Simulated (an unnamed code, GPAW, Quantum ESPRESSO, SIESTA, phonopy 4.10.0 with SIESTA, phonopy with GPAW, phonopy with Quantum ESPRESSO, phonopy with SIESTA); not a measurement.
# TaInS3 (Pm-3m): frozen phonons in the unit cell, part 2 of 2

Aim: the zone-centre modes of TaInS3 (Pm-3m) from the forces on displaced atoms, in more than one program.

Quantum ESPRESSO 7.5; DFT LDA, plane waves, GBRV ultrasoft pseudopotentials (first level; the others are named where they enter).

So far, highest optical zone-centre mode (no LO-TO term) (cm⁻¹): step 5 (from forces to phonons, Quantum ESPRESSO LDA (own cell)) 356; step 8 (from forces to phonons, GPAW LDA (own cell)) 352.

The structure was built from a prototype and need not be the compound's stable phase.

**11. Forces on displaced atoms, SIESTA LDA TZP (own cell)**

forces.py reads:

```python
import os
import numpy as np
from ase.io import read, write
from ase.units import Rydberg
from ase.calculators.siesta import Siesta
from ase.calculators.siesta.parameters import Species
from glob import glob

def calculator(label):
    return Siesta(label='siesta', directory=label, command='mpirun -n 4 siesta < PREFIX.fdf > PREFIX.out', xc='PW92', basis_set='TZP',
                  energy_shift=0.02 * Rydberg, mesh_cutoff=800 * Rydberg, spin='non-polarized', pseudo_path=os.path.abspath('pseudo'), symlink_pseudos=True,
                  species=[Species(symbol=e, basis_set='TZP', pseudopotential=e + '.psml') for e in ['In', 'Ta', 'S']],
                  fdf_arguments={'kgrid.MonkhorstPack': ['8 0 0 0.0', '0 8 0 0.0', '0 0 8 0.0'], 'SCF.DM.Tolerance': 1e-6, 'MaxSCFIterations': 200, 'SCF.MustConverge': True,
                                 'ElectronicTemperature': '0.1 eV', 'SCF.Mixer.Weight': 0.2, 'SCF.Mixer.History': 8, 'Diag.ParallelOverK': True,
                                 'Grid.CellSampling': ['0.5 0.5 0.0', '0.5 0.0 0.5', '0.0 0.5 0.5']})

forces = []
for name in sorted(glob('POSCAR-*')):
    atoms = read(name, format='vasp')
    atoms.calc = calculator(name.replace('POSCAR', 'disp'))
    forces.append(atoms.get_forces())
    print(name, 'energy', round(atoms.get_potential_energy(), 6), 'eV  largest force', round(float(abs(forces[-1]).max()), 5), 'eV/A', flush=True)
np.save('forces.npy', np.array(forces))
```

POSCAR reads:

```
In Ta S 
 1.0000000000000000
     4.7075193999999998    0.0000000000000000    0.0000000000000000
     0.0000000000000000    4.7075193999999998    0.0000000000000000
     0.0000000000000000    0.0000000000000000    4.7075193999999998
 In  Ta  S  
   1   1   3
Direct
  0.0000000000000000  0.0000000000000000  0.0000000000000000
  0.5000000000000000  0.5000000000000000  0.5000000000000000
  0.5000000000000000  0.5000000000000000  0.0000000000000000
  0.5000000000000000  0.0000000000000000  0.5000000000000000
  0.0000000000000000  0.5000000000000000  0.5000000000000000
```

displace.py reads:

```python
import phonopy
from phonopy.interface.calculator import read_crystal_structure, write_supercells_with_displacements

cell, info = read_crystal_structure('POSCAR', interface_mode='vasp')
ph = phonopy.Phonopy(cell, supercell_matrix=[1, 1, 1], primitive_matrix='P')
ph.generate_displacements(distance=0.02)
write_supercells_with_displacements('vasp', ph.supercell, ph.supercells_with_displacements)
ph.save('phonopy_disp.yaml')
print(len(ph.supercells_with_displacements), 'displaced supercells of', len(ph.supercell), 'atoms')
```

Launch:

```sh
$ python displace.py
$ python forces.py
```

Worked out from the results:

* net force left over, by displaced cell: 2.80e-4, 5.70e-4, 6.00e-5 eV/Å

The largest force components lie between 0.0053 and 0.19 eV/Å.

**12. From forces to phonons, SIESTA LDA TZP (own cell)**

phonons.py reads:

```python
import numpy as np
import phonopy

ph = phonopy.load('phonopy_disp.yaml', produce_fc=False, is_nac=False)
f = np.load('forces.npy')
ph.forces = f - f.mean(axis=1, keepdims=True)
ph.produce_force_constants()
ph.symmetrize_force_constants()
ph.run_qpoints([[0, 0, 0]])
print('THz', np.round(ph.qpoints.frequencies[0], 3))
ph.set_irreps([0, 0, 0], degeneracy_tolerance=0.05)
ph.show_irreps()
```

Launch:

```sh
$ python phonons.py
```

Worked out from the results:

```
highest optical zone-centre mode (no LO-TO term) : 364.8 cm⁻¹
lowest optical zone-centre mode                  : 6.69 cm⁻¹
```

No LO-TO term; unit eigenvectors of the mass-weighted matrix. Modes at Γ, with each element's share of the kinetic energy:

```
mode  frequency (cm⁻¹)  symmetry  In %  Ta %  S %
   1               0.0       T1u    29    46   25
   2               0.0       T1u    29    46   25
   3               0.0       T1u    29    46   25
   4               6.7       T1u    59     3   38
   5               6.7       T1u    59     3   38
   6               6.7       T1u    59     3   38
   7              50.3       T1u    11    47   42
   8              50.3       T1u    11    47   42
   9              50.3       T1u    11    47   42
  10              89.0       T2u     0     0  100
  11              89.0       T2u     0     0  100
  12              89.0       T2u     0     0  100
  13             364.8       T1u     0     4   96
  14             364.8       T1u     0     4   96
  15             364.8       T1u     0     4   96
```

Displacements in mode 7 (50.3 cm⁻¹), the largest set to 1:
```
In1  0.12  0.18 -0.39
Ta2 -0.19 -0.30  0.63
S3   0.30  0.47 -0.15
S4   0.30  0.07 -1.00
S5   0.05  0.47 -1.00
```

Displacements in mode 14 (364.8 cm⁻¹), the largest set to 1:
```
In1  0.00  0.00  0.00
Ta2  0.00 -0.09 -0.08
S3   0.00 -0.24  0.88
S4   0.00  1.00 -0.21
S5   0.00 -0.24 -0.21
```

The highest optical mode goes from 356 cm⁻¹ in the first level to 365 cm⁻¹, in a cell 3.1 % smaller, which alone would push it that way. The imaginary modes of the first level are gone.

**13. The two compared: Quantum ESPRESSO LDA GBRV ultrasoft 40 (own cell) and SIESTA LDA TZP (own cell)**

Worked out from the results:

| Property | Result |
| --- | --- |
| root-mean-square difference | 21.56 cm⁻¹ |
| largest difference | 34.35 cm⁻¹ |

Optical modes, paired by symmetry label. Frequencies side by side, by row:

```csv
q (reciprocal lattice),mode,Quantum ESPRESSO LDA GBRV ultrasoft 40 (own cell) (cm⁻¹),SIESTA LDA TZP (own cell) (cm⁻¹)
0 0 0,1,-27.66,6.69
0 0 0,2,-27.66,6.69
0 0 0,3,-27.66,6.69
0 0 0,7,71.85,50.27
0 0 0,8,71.85,50.27
0 0 0,9,71.85,50.27
0 0 0,10,100.5,88.95
0 0 0,11,100.5,88.95
0 0 0,12,100.5,88.95
0 0 0,13,355.9,364.8
0 0 0,14,355.9,364.8
0 0 0,15,355.9,364.8
```

The largest difference on the solved modes is 34.4 cm⁻¹, 9.7 % of the first level's highest frequency, on a mode that goes from 28i to 7 cm⁻¹.

**14. All levels side by side**

Results are set side by side.

Optical modes at the zone centre, no LO-TO term. Levels:

| level | volume (Å³/atom) | highest (cm⁻¹) | median (cm⁻¹) | lowest optical (cm⁻¹) | imaginary modes |
| --- | --- | --- | --- | --- | --- |
| Quantum ESPRESSO LDA GBRV ultrasoft 40 (own cell) | 21.53 | 355.9 | 86.2 | -27.7 | 3 |
| GPAW LDA 500 (own cell) | 21.5 | 351.6 | 84.3 | -29.4 | 3 |
| SIESTA LDA TZP (own cell) | 20.86 | 364.8 | 69.6 | 6.7 | 0 |

The highest mode spans 351.6 to 364.8 cm⁻¹ over the rows.

**15. What came out**

```json
{"space group after relaxation": "Pm-3m", "highest and lowest optical mode, Quantum ESPRESSO LDA GBRV ultrasoft 40 (own cell)": "356 and -28 cm⁻¹", "highest and lowest optical mode, GPAW LDA 500 (own cell)": "352 and -29 cm⁻¹", "highest and lowest optical mode, SIESTA LDA TZP (own cell)": "365 and 7 cm⁻¹", "highest optical zone-centre mode (no LO-TO term) (first level)": "355.9 cm⁻¹"}
```

**Reading.** With Quantum ESPRESSO LDA the optical modes of TaInS3 at the zone centre run from 28i to 356 cm⁻¹, so the structure is a saddle point at this level. Each in its own relaxed cell, GPAW LDA 500 misses Quantum ESPRESSO LDA GBRV ultrasoft 40 by 0.81 %, and SIESTA LDA TZP, the farthest, misses it by 6.1 % of its highest frequency (root mean square). GPAW LDA 500 (own cell) and SIESTA LDA TZP (own cell) stand 6.2 % apart by the same measure. Imaginary modes count as negative numbers here; near zero a small change of the force constants moves a frequency far, so these shares overstate differences in soft modes and another measure could rank the levels otherwise. Only Quantum ESPRESSO LDA GBRV ultrasoft 40 (own cell) and GPAW LDA 500 (own cell) have imaginary modes at the zone centre. These are harmonic frequencies at zero temperature: anharmonic shifts and linewidths and thermal expansion are left out. Spin-orbit coupling is left out, which can matter for the heavy elements here. In a metal the frequencies hang on the k mesh and the smearing, most of all near Kohn anomalies. The unnamed code's run uses PAW files made for PBE under another functional. The structure is a hypothetical one, built on a prototype. The electrons are smeared by 0.1 eV in the forces, which acts like an electron temperature; in a metal or semimetal, modes can move by several per cent with it and with the k mesh.

[Host names and launcher messages were left out of these logs when they were recorded.]

[Logs are printed without paths, hosts, clocks, repeated set-up lines and the standing remarks that a program may print on its own settings, such as how far it seeks lower states.]

[Hosts, paths, dates, database ids (printed as entryN), source tags and the programs' standing remarks are cut or masked in the printed files.]
